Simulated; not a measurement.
Computed results, one entry a study.

IrCl3 monolayer in a perpendicular field. The cell holds 8 atoms: 6 Cl and 2 Ir. Cell: a = 6.065 Å, b = 6.065 Å, c = 20.598 Å, α = 90.0°, β = 90.0°, γ = 120.0°. Vacuum lies along c. The calculation used plane-wave DFT, PBE-D3(BJ), built-in PAW (and 3 further levels or steps), with cutoff 420 eV, 12×12×1 k-mesh, smearing width 0.02585 eV, 1 layers, stack IrCl3 monolayer, PAW set soft 2 in one of its runs. The gap without field is 2.07 eV. The ionisation energy, upper face is 6.14 eV, the electron affinity, upper face is 4.07 eV and the equivalent conductor thickness, atoms held is 4.05 Å. The equivalent conductor thickness, atoms relaxed is 4.12 Å. It took 13 runs, 7.2 min in all on 4 threads of Intel Xeon Platinum 8488C (Sapphire Rapids), shared host (the runs of this entry). The induced dipole equals that of a perfect conductor 4.05 Å thick, while the outer atoms lie 2.60 Å apart; an out-of-plane ε follows only once a thickness t is chosen, by 1 − 1/ε = 4.05 Å / t. The gap stays within 0.01 eV of 2.07 eV over the fields run, up to 0.25 V/Å in size. The program's warnings: xc potential rough in thin density. Semilocal functionals give gaps that are too small, and excitons are not included. The field series itself is without spin-orbit coupling.

[Hosts, paths, dates, database ids (printed as entryN), source tags and the programs' standing remarks are cut or masked in the printed files.]

[Maps of the electrostatic potential energy from the program leave out the sawtooth potential of an applied field or a dipole correction, so their vacuum need not be flat; planar profiles and work functions include it.]
